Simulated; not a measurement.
## Simulated STM of Zr(0001)-(2x1)-Cl, fcc site

Aim: Tersoff-Hamann images and vacuum spectra of Zr(0001)-(2x1)-Cl, fcc site.

Program: an electronic-structure code. Level of theory: plane-wave DFT, PBE, built-in PAW, in the first sound run; inputs show where later runs differ. Results are calculated unless marked as measured.

Most raw output is cut from this account.

**1. Set-up**

The cell holds 9 atoms: 8 Zr and 1 Cl. Its edges and angles: a = 6.460 Å, b = 3.230 Å, c = 26.840 Å, α = 90.0°, β = 90.0°, γ = 60.0°. Vacuum lies along c.

**2. Relaxing the slab**

The structure is relaxed first, because levels and dipoles at a surface follow the positions of the outer atoms.

The input, input.yaml:

```yaml
crystal:
  lattice:
    - [6.46, 0.0, 0.0]
    - [1.615, 2.7972620542, 0.0]
    - [0.0, 0.0, 26.8399197407]
  atoms:
    - { symbol: Zr, position: [0.33333333, 0.66666667, 0.3166924522] }
    - { symbol: Zr, position: [0.83333333, 0.66666667, 0.3166924522] }
    - { symbol: Zr, position: [0.0, 0.0, 0.4125457567] }
    - { symbol: Zr, position: [0.5, 0.0, 0.4125457567] }
    - { symbol: Zr, position: [0.33333333, 0.66666667, 0.5083990612] }
    - { symbol: Zr, position: [0.83333333, 0.66666667, 0.5083990612] }
    - { symbol: Zr, position: [0.0, 0.0, 0.6042523658] }
    - { symbol: Zr, position: [0.5, 0.0, 0.6042523658] }
    - { symbol: Cl, position: [0.1666666667, 0.3333333333, 0.6833075478] }
kpoints:
  mp_grid: { grid: [5, 10, 1] }
hamiltonian:
  xc: pbe
scf:
  occupations: { method: fermi_dirac, width: 0.1 }
  convergence: { dr2_threshold: 1.0e-08 }
efield:
  axis: 3
  dipole_correction: true
  ramp_position: 0.97
  ramp_width: 0.06
relax:
  f_tol: 0.015
  max_steps: 90
  constraints: [{ sites: [0, 1, 2, 3] }]
output:
  write_potential: true
  write_density: true
  volumetric_format: npy
```

Command:

```
$ dft run input.yaml --threads 4 --pin off --max-ram 6144MiB --backend cpu --events-out ev --progress --plain --runs-dir out
```

Wall time 2.2 min (4 threads of Arm Neoverse N1, shared host); peak memory 1.2 GiB.

This run has no spin polarisation although its electron count is odd.

Step by step:

```
step  energy less that of the first step (eV)  largest force component (eV/Å)
   1                                   0.0000                          1.3857
   2                                  -0.2728                          0.3065
   3                                  -0.2998                          0.0939
   4                                  -0.3030                          0.0505
   5                                  -0.3034                          0.0117
```

Forces are held to the 2 operations that the run works with; a distortion that breaks them can't arise in this run.

The atoms that moved most (Å):

```
atom      dx      dy      dz  length
 Cl9   0.067  -0.039  -0.301   0.311
 Zr5  -0.019   0.011   0.151   0.152
 Zr8   0.069  -0.040  -0.016   0.081
 Zr7  -0.069   0.040   0.010   0.080
 Zr6   0.015  -0.009   0.027   0.032
```

This step gave:

* energy at zero smearing: -34549.8978 eV
* work function, upper face: 4.090 eV
* work function, lower face: 4.175 eV
* dipole along the normal: 0.008503 e·Å
* step between the vacuum levels: -0.08514 eV

The relaxation took 5 steps and lowered the energy by 0.30 eV; the largest force on the free atoms ends at 0.012 eV/Å.

The work function of the upper face is 4.09 eV.

**3. Images and spectra**

This step: plane-wave DFT, PBE, built-in PAW; Tersoff-Hamann images.

In the Tersoff-Hamann model the current follows the density of the states between the Fermi level and the bias, at the tip's place. That density is a faint tail, so the mesh is dense, empty bands are added and converged tightly, and narrow windows give the spectrum.

The input, input.yaml:

```yaml
crystal:
  lattice:
    - [6.46, 0.0, 0.0]
    - [1.615, 2.7972620542, 0.0]
    - [0.0, 0.0, 26.8399197407]
  atoms:
    - { symbol: Zr, position: [0.33333333, 0.66666667, 0.3166924522] }
    - { symbol: Zr, position: [0.83333333, 0.66666667, 0.3166924522] }
    - { symbol: Zr, position: [0.0, 0.0, 0.4125457567] }
    - { symbol: Zr, position: [0.5, 0.0, 0.4125457567] }
    - { symbol: Zr, position: [0.3294389798, 0.6705610202, 0.5140132247] }
    - { symbol: Zr, position: [0.8364725909, 0.6635274091, 0.5093971028] }
    - { symbol: Zr, position: [-0.0142599967, 0.0142599967, 0.6046115941] }
    - { symbol: Zr, position: [0.5141579473, -0.0141579473, 0.6036510533] }
    - { symbol: Cl, position: [0.1805748072, 0.3194251928, 0.6721017345] }
kpoints:
  mp_grid: { grid: [12, 24, 1] }
hamiltonian:
  xc: pbe
scf:
  occupations: { method: fermi_dirac, width: 0.05 }
  convergence: { dr2_threshold: 1.0e-09 }
  n_extra_bands: 20
efield:
  axis: 3
  dipole_correction: true
  ramp_position: 0.97
  ramp_width: 0.06
output:
  band_densities:
    - { e_range: [-0.3, 0] }
    - { e_range: [-1.0, 0] }
    - { e_range: [-2.0, 0] }
    - { e_range: [0, 0.3] }
    - { e_range: [0, 1.0] }
    - { e_range: [0, 2.0] }
    - { e_range: [-2.0, -1.8] }
    - { e_range: [-1.8, -1.6] }
    - { e_range: [-1.6, -1.4] }
    - { e_range: [-1.4, -1.2] }
    - { e_range: [-1.2, -1.0] }
    - { e_range: [-1.0, -0.8] }
    - { e_range: [-0.8, -0.6] }
    - { e_range: [-0.6, -0.4] }
    - { e_range: [-0.4, -0.2] }
    - { e_range: [-0.2, 0.0] }
    - { e_range: [0.0, 0.2] }
    - { e_range: [0.2, 0.4] }
    - { e_range: [0.4, 0.6] }
    - { e_range: [0.6, 0.8] }
    - { e_range: [0.8, 1.0] }
    - { e_range: [1.0, 1.2] }
    - { e_range: [1.2, 1.4] }
    - { e_range: [1.4, 1.6] }
    - { e_range: [1.6, 1.8] }
    - { e_range: [1.8, 2.0] }
  band_residual_tolerance: 0.0001
  dos: { projected: true, e_range: [-5, 4] }
  write_potential: true
  write_density: true
  volumetric_format: npy
```

It took 5.1 min on 4 threads; peak memory 3.2 GiB.

This step gave:

```yaml
energy_at_zero_smearing: -34549.8976 eV
work_function_upper_face: 4.097 eV
work_function_lower_face: 4.177 eV
dipole_along_the_normal: 0.008012 e·Å
decay_constant_at_minus_0p3_v: 1.194 Å⁻¹
decay_constant_at_minus_1_v: 1.234 Å⁻¹
decay_constant_at_minus_2_v: 1.267 Å⁻¹
decay_constant_at_plus_0p3_v: 1.147 Å⁻¹
decay_constant_at_plus_1_v: 1.074 Å⁻¹
decay_constant_at_plus_2_v: 0.9793 Å⁻¹
step_between_the_vacuum_levels: -0.08022 eV
```

Tip height over the top atom over a1 and a2. Constant current at the density 2.029e-06 e/Å^3, sample bias +0.3 V.

Ten even steps from '0' (3.14 Å) to '9' (3.71 Å):
```
54322100134678999998765
54321100134678999988765
54321000134678999988765
54321000134678999988765
54321000134678999988765
54321000134678999987765
54332000135678999987765
44332100135678999987665
44332100135678999987655
44332100135678999987655
44432100135678999987655
44432100135678999988755
44433210135678999998765
44433210135678999998765
44433211134678999998765
44433211134678999998765
54433211134678999998765
54333211134678999998765
54333211134678999998765
54332211134678999998765
54332211134678999998765
54332211134678999998765
54332111134678999998765
54322111134678999998765
```
Columns: a1 from 0 to 0.978; rows upwards: a2 from 0 to 0.958.

Tip height over the top atom over a1 and a2. Constant current at the density 3.852e-05 e/Å^3, sample bias +2 V.

Values in Å, 12 rows by 16 columns, each cell a mean:
```
3.50 3.56 3.61 3.63 3.63 3.60 3.56 3.50 3.46 3.42 3.39 3.37 3.35 3.36 3.40 3.45
3.50 3.56 3.61 3.63 3.62 3.59 3.55 3.50 3.46 3.42 3.39 3.36 3.35 3.35 3.39 3.45
3.50 3.56 3.61 3.63 3.62 3.59 3.55 3.49 3.45 3.42 3.39 3.36 3.34 3.34 3.38 3.44
3.50 3.56 3.61 3.63 3.62 3.58 3.54 3.49 3.45 3.42 3.39 3.36 3.34 3.34 3.38 3.44
3.50 3.57 3.62 3.64 3.62 3.58 3.54 3.48 3.45 3.41 3.39 3.37 3.35 3.34 3.37 3.44
3.50 3.57 3.62 3.64 3.63 3.59 3.54 3.48 3.44 3.41 3.39 3.37 3.35 3.35 3.38 3.44
3.50 3.57 3.63 3.65 3.64 3.60 3.55 3.49 3.44 3.41 3.39 3.38 3.36 3.35 3.38 3.44
3.50 3.57 3.63 3.65 3.64 3.61 3.55 3.49 3.45 3.41 3.39 3.38 3.37 3.36 3.39 3.44
3.50 3.57 3.63 3.65 3.65 3.61 3.56 3.50 3.45 3.41 3.39 3.38 3.37 3.37 3.40 3.44
3.50 3.57 3.62 3.65 3.65 3.61 3.56 3.50 3.45 3.42 3.39 3.38 3.37 3.37 3.40 3.45
3.50 3.56 3.62 3.64 3.64 3.61 3.57 3.50 3.46 3.42 3.39 3.38 3.37 3.37 3.40 3.45
3.50 3.56 3.61 3.64 3.64 3.61 3.56 3.50 3.46 3.42 3.39 3.37 3.36 3.37 3.40 3.45
```
Columns: a1 from 0 to 0.978; rows upwards: a2 from 0 to 0.958.

Tip height over the top atom over a1 and a2. Constant current at the density 1.536e-06 e/Å^3, sample bias -0.3 V.

Values in Å, 12 rows by 16 columns, each cell a mean:
```
3.47 3.39 3.28 3.15 3.05 3.10 3.27 3.46 3.57 3.66 3.70 3.70 3.68 3.64 3.59 3.53
3.45 3.39 3.29 3.17 3.07 3.12 3.29 3.47 3.58 3.66 3.69 3.69 3.66 3.61 3.55 3.50
3.41 3.36 3.27 3.17 3.09 3.14 3.31 3.49 3.59 3.67 3.70 3.69 3.65 3.59 3.51 3.45
3.35 3.31 3.25 3.16 3.09 3.15 3.32 3.50 3.61 3.68 3.71 3.70 3.65 3.57 3.47 3.39
3.29 3.25 3.20 3.13 3.07 3.15 3.32 3.51 3.62 3.70 3.72 3.71 3.66 3.57 3.45 3.35
3.25 3.19 3.15 3.09 3.05 3.13 3.32 3.51 3.62 3.71 3.74 3.73 3.68 3.59 3.46 3.33
3.25 3.17 3.11 3.06 3.01 3.11 3.30 3.51 3.62 3.71 3.75 3.74 3.70 3.62 3.50 3.36
3.30 3.19 3.10 3.03 2.99 3.08 3.29 3.49 3.62 3.71 3.75 3.76 3.72 3.65 3.54 3.41
3.36 3.24 3.12 3.03 2.97 3.06 3.27 3.48 3.61 3.70 3.75 3.76 3.73 3.68 3.58 3.47
3.42 3.30 3.16 3.05 2.97 3.05 3.25 3.47 3.59 3.69 3.74 3.75 3.73 3.69 3.60 3.51
3.45 3.35 3.21 3.08 2.99 3.05 3.25 3.46 3.58 3.68 3.72 3.74 3.73 3.68 3.61 3.54
3.47 3.38 3.25 3.12 3.02 3.07 3.26 3.46 3.57 3.67 3.71 3.72 3.71 3.67 3.61 3.54
```
Columns: a1 from 0 to 0.978; rows upwards: a2 from 0 to 0.958.

Tip height over the top atom over a1 and a2. Constant current at the density 3.312e-06 e/Å^3, sample bias -1 V.

Ten even steps from '0' (3.25 Å) to '9' (3.67 Å):
```
43222112234678899887665
43221111234678899887655
43221001234678898887654
43321000134678888877654
43321000134678898877654
43321000134678898876654
44321000124678898876554
44332100124678999876554
44432100124678999876544
44433210124678999876544
44443210124678999886544
44443321124678999987544
44444321134678999987654
44444322234678999987654
44444432234678999987654
44444432234678999987654
44444433334678999998654
44444433334678999998754
44444433334678999998754
44334333334678999998765
43333333334678999998765
43333333334678999988765
43322222334678899988765
43322222334678899987765
```
Columns: a1 from 0 to 0.978; rows upwards: a2 from 0 to 0.958.

Density over a1 and a2. Constant height 3.5 Å over the top atom, sample bias +0.3 V.

Values in units of 1e-6 e/Å³, 12 rows by 16 columns, each cell a mean:
```
1.8 1.5 1.3 1.1 1.0 1.1 1.3 1.8 2.3 2.8 3.1 3.1 3.0 2.7 2.3 2.0
1.7 1.5 1.3 1.1 1.0 1.1 1.3 1.8 2.3 2.8 3.1 3.1 2.9 2.6 2.2 1.9
1.7 1.5 1.3 1.1 1.0 1.0 1.3 1.8 2.3 2.9 3.1 3.1 2.9 2.5 2.2 1.9
1.7 1.5 1.3 1.1 1.0 1.0 1.3 1.8 2.4 2.9 3.1 3.1 2.9 2.5 2.1 1.8
1.7 1.5 1.3 1.1 1.0 1.0 1.3 1.8 2.4 2.9 3.2 3.2 2.9 2.5 2.1 1.8
1.6 1.5 1.4 1.2 1.0 1.0 1.3 1.9 2.4 2.9 3.2 3.2 3.0 2.6 2.1 1.8
1.6 1.5 1.4 1.2 1.1 1.1 1.3 1.8 2.4 2.9 3.2 3.3 3.0 2.6 2.2 1.8
1.7 1.5 1.4 1.2 1.1 1.1 1.3 1.8 2.4 2.9 3.2 3.3 3.1 2.7 2.2 1.9
1.7 1.5 1.4 1.2 1.1 1.1 1.3 1.8 2.4 2.9 3.2 3.3 3.1 2.8 2.3 1.9
1.7 1.5 1.4 1.2 1.1 1.1 1.3 1.8 2.3 2.9 3.2 3.3 3.1 2.8 2.3 2.0
1.7 1.5 1.3 1.2 1.1 1.1 1.3 1.8 2.3 2.9 3.2 3.3 3.1 2.8 2.4 2.0
1.8 1.5 1.3 1.1 1.1 1.1 1.3 1.8 2.3 2.8 3.1 3.2 3.0 2.8 2.4 2.0
```
Columns: a1 from 0 to 0.978; rows upwards: a2 from 0 to 0.958.

Local density of states 4 A over the top atom against energy, zero at the Fermi level; values in e/(Å³ eV):

| energy (eV) | mean over the cell | over Cl (atom 9) | over Zr (atom 7) |
| --- | --- | --- | --- |
| -1.90 | 9.8e-7 | 2.0e-6 | 7.6e-7 |
| -1.70 | 6.7e-7 | 1.4e-6 | 5.0e-7 |
| -1.50 | 3.3e-7 | 6.9e-7 | 2.9e-7 |
| -1.30 | 8.6e-7 | 2.0e-6 | 8.1e-7 |
| -1.10 | 5.9e-7 | 1.1e-6 | 6.4e-7 |
| -0.90 | 5.4e-7 | 9.7e-7 | 4.7e-7 |
| -0.70 | 7.4e-7 | 9.9e-7 | 6.3e-7 |
| -0.50 | 6.6e-7 | 6.4e-7 | 5.5e-7 |
| -0.30 | 1.2e-6 | 4.0e-7 | 9.0e-7 |
| -0.10 | 1.6e-6 | 5.5e-7 | 1.7e-6 |
| 0.10 | 2.2e-6 | 1.0e-6 | 2.0e-6 |
| 0.30 | 2.1e-6 | 2.2e-6 | 2.0e-6 |
| 0.50 | 1.9e-6 | 1.4e-6 | 1.5e-6 |
| 0.70 | 3.3e-6 | 2.0e-6 | 2.5e-6 |
| 0.90 | 5.6e-6 | 6.3e-6 | 5.8e-6 |
| 1.10 | 1.1e-5 | 1.6e-5 | 1.2e-5 |
| 1.30 | 8.3e-6 | 1.2e-5 | 8.4e-6 |
| 1.50 | 9.8e-6 | 1.1e-5 | 9.3e-6 |
| 1.70 | 1.2e-5 | 1.7e-5 | 1.2e-5 |
| 1.90 | 1.6e-5 | 2.4e-5 | 1.5e-5 |

States from 0 to 0.3 eV. Table of planar mean of the window's density by height over the top atom:

| height over the top atom (Å) | planar mean of the window's density (e/Å³) |
| --- | --- |
| 1.50 | 2.2e-4 |
| 1.75 | 1.2e-4 |
| 2.00 | 6.7e-5 |
| 2.25 | 3.7e-5 |
| 2.50 | 2.1e-5 |
| 2.75 | 1.2e-5 |
| 3.00 | 6.5e-6 |
| 3.25 | 3.6e-6 |
| 3.50 | 2.0e-6 |
| 3.75 | 1.1e-6 |
| 4.00 | 6.4e-7 |
| 4.25 | 3.6e-7 |
| 4.50 | 2.0e-7 |
| 4.75 | 1.2e-7 |
| 5.00 | 6.6e-8 |
| 5.25 | 3.7e-8 |
| 5.50 | 2.1e-8 |
| 5.75 | 1.2e-8 |
| 6.00 | 6.7e-9 |
| 6.25 | 3.7e-9 |
| 6.50 | 2.0e-9 |
| 6.75 | 1.1e-9 |
| 7.00 | 6.4e-10 |

Projected DOS per atom over height of the atomic layer and energy from the Fermi level. Layers: Zr2 Zr2 Zr2 Zr2 Cl from below.

Ten even steps from '_' (0.04 states/eV) to '@' (2.51 states/eV), each cell a mean:
```
==--::==__
++----==__
--::::--__
++++====__
==++**++__
****##%%__
##++++++__
@@++==++__
%%==--++__
++----==__
**##****__
++======__
--------__
==++**++__
--++==--__
::====::__
......____
__________
__________
________--
________..
________..
```
Columns: height of the atomic layer (Å) from 8.5 to 18.0 (not evenly spaced); rows upwards: energy from the Fermi level (eV) from -4.97 to 3.01.

Band density in the ca plane at fractional y = 0.000, with atoms of Zr within 0.2 Å of it.

Values in units of 1e-2 Å⁻³, 9 rows by 16 columns, each cell a mean:
```
1.5 2.5 2.8 2.0 1.6 0.8 1.7 3.1 1.8 0.3 0.0 0.0 0.0 0.0 0.0 0.0
1.5 0.9 1.4 1.4 1.4 1.2 1.2 2.2 1.8 0.4 0.0 0.0 0.0 0.0 0.0 0.0
1.3 0.8 1.3 1.1 1.2 1.2 1.1 2.0 1.8 0.4 0.1 0.0 0.0 0.0 0.0 0.0
1.3 2.0 2.4 1.5 1.2 0.8 2.0 3.5 1.7 0.3 0.0 0.0 0.0 0.0 0.0 0.0
1.4 2.9 2.8 1.8 1.2 0.8 2.6 3.9 1.1 0.2 0.0 0.0 0.0 0.0 0.0 0.0
1.3 1.5 2.0 1.4 1.3 0.9 1.6 2.3 0.6 0.2 0.0 0.0 0.0 0.0 0.0 0.0
1.3 0.7 1.1 1.1 1.3 1.4 0.8 0.8 0.3 0.1 0.0 0.0 0.0 0.0 0.0 0.0
1.4 1.2 1.7 1.6 1.5 1.1 1.5 1.7 0.3 0.2 0.0 0.0 0.0 0.0 0.0 0.0
1.5 2.8 2.9 2.2 1.5 0.8 3.1 3.4 1.1 0.2 0.0 0.0 0.0 0.0 0.0 0.0
```
Columns run along c (16.0 Å, from fractional 0.34 to 0.94 of the cell), rows up along a (6.5 Å). Atoms in or near the plane, at fractional coordinates: Zr at (0.41, 0.00), Zr at (0.41, 0.50), Zr at (0.60, 0.99), Zr at (0.60, 0.51).

Band density in the ca plane at fractional y = 0.000, with atoms of Zr within 0.2 Å of it.

Values in Å⁻³, 9 rows by 16 columns, each cell a mean:
```
0.04 0.09 0.11 0.07 0.08 0.08 0.07 0.12 0.05 0.01 0.00 0.00 0.00 0.00 0.00 0.00
0.04 0.05 0.06 0.04 0.06 0.05 0.05 0.08 0.05 0.01 0.00 0.00 0.00 0.00 0.00 0.00
0.04 0.05 0.05 0.04 0.06 0.04 0.05 0.07 0.05 0.01 0.00 0.00 0.00 0.00 0.00 0.00
0.04 0.08 0.10 0.05 0.06 0.07 0.07 0.12 0.06 0.01 0.00 0.00 0.00 0.00 0.00 0.00
0.04 0.11 0.11 0.07 0.07 0.09 0.11 0.14 0.05 0.01 0.00 0.00 0.00 0.00 0.00 0.00
0.04 0.06 0.09 0.05 0.06 0.07 0.07 0.08 0.02 0.01 0.00 0.00 0.00 0.00 0.00 0.00
0.04 0.04 0.05 0.04 0.06 0.05 0.03 0.03 0.01 0.00 0.00 0.00 0.00 0.00 0.00 0.00
0.04 0.05 0.07 0.05 0.06 0.06 0.05 0.06 0.01 0.00 0.00 0.00 0.00 0.00 0.00 0.00
0.04 0.10 0.11 0.07 0.08 0.09 0.11 0.13 0.04 0.00 0.00 0.00 0.00 0.00 0.00 0.00
```
Columns run along c (16.0 Å, from fractional 0.34 to 0.94 of the cell), rows up along a (6.5 Å). Atoms in or near the plane, at fractional coordinates: Zr at (0.41, 0.00), Zr at (0.41, 0.50), Zr at (0.60, 0.99), Zr at (0.60, 0.51).

Band density in the ca plane at fractional y = 0.000, with atoms of Zr within 0.2 Å of it.

Ten steps, logarithmic in the rise over the least value, from '0' (0.00 Å⁻³) to '9' (0.27 Å⁻³), each cell a mean:
```
88889999888888888899998643110000000000000000
87778998777788888789998643210000000000000000
87777887777788877788887653210000000000000000
77777777777788777888887653210000000000000000
77777777777788777888887654210000000000000000
87777887777778777788887653210000000000000000
87778998777778888789998653210000000000000000
88889999877788888889998643210000000000000000
88889999877788888899998643210000000000000000
88789999877778888889997543210000000000000000
87778888777778888888875443321000000000000000
77777777777778877777754333321000000000000000
77777777777788877777654333321000000000000000
77777777777788877777764333321000000000000000
87778888777778888888875433211000000000000000
87788999877888888899997532110000000000000000
88889999888888888899998642110000000000000000
```
Columns run along c (16.0 Å, from fractional 0.34 to 0.94 of the cell), rows up along a (6.5 Å). Atoms in or near the plane, at fractional coordinates: Zr at (0.41, 0.00), Zr at (0.41, 0.50), Zr at (0.60, 0.99), Zr at (0.60, 0.51).

By hand: a state at energy E under a flat barrier decays with κ = 0.512 √(barrier in eV) Å⁻¹. For the window at +0.3 V the mean barrier is 4.10 − (+0.15) = 3.95 eV, so κ = 1.02 Å⁻¹ for states at the zone centre; the fit gives 1.15 Å⁻¹. It is larger, as for states with momentum along the surface, which decay faster.

Over the biases and setpoints the corrugation runs from 0.19 to 0.81 Å.

(Part 1 of 2 ends here.)

[Logs are printed without paths, hosts, clocks, repeated set-up lines and the standing remarks that a program may print on its own settings, such as how far it seeks lower states.]

[Hosts, paths, dates, database ids (printed as entryN), source tags and the programs' standing remarks are cut or masked in the printed files.]
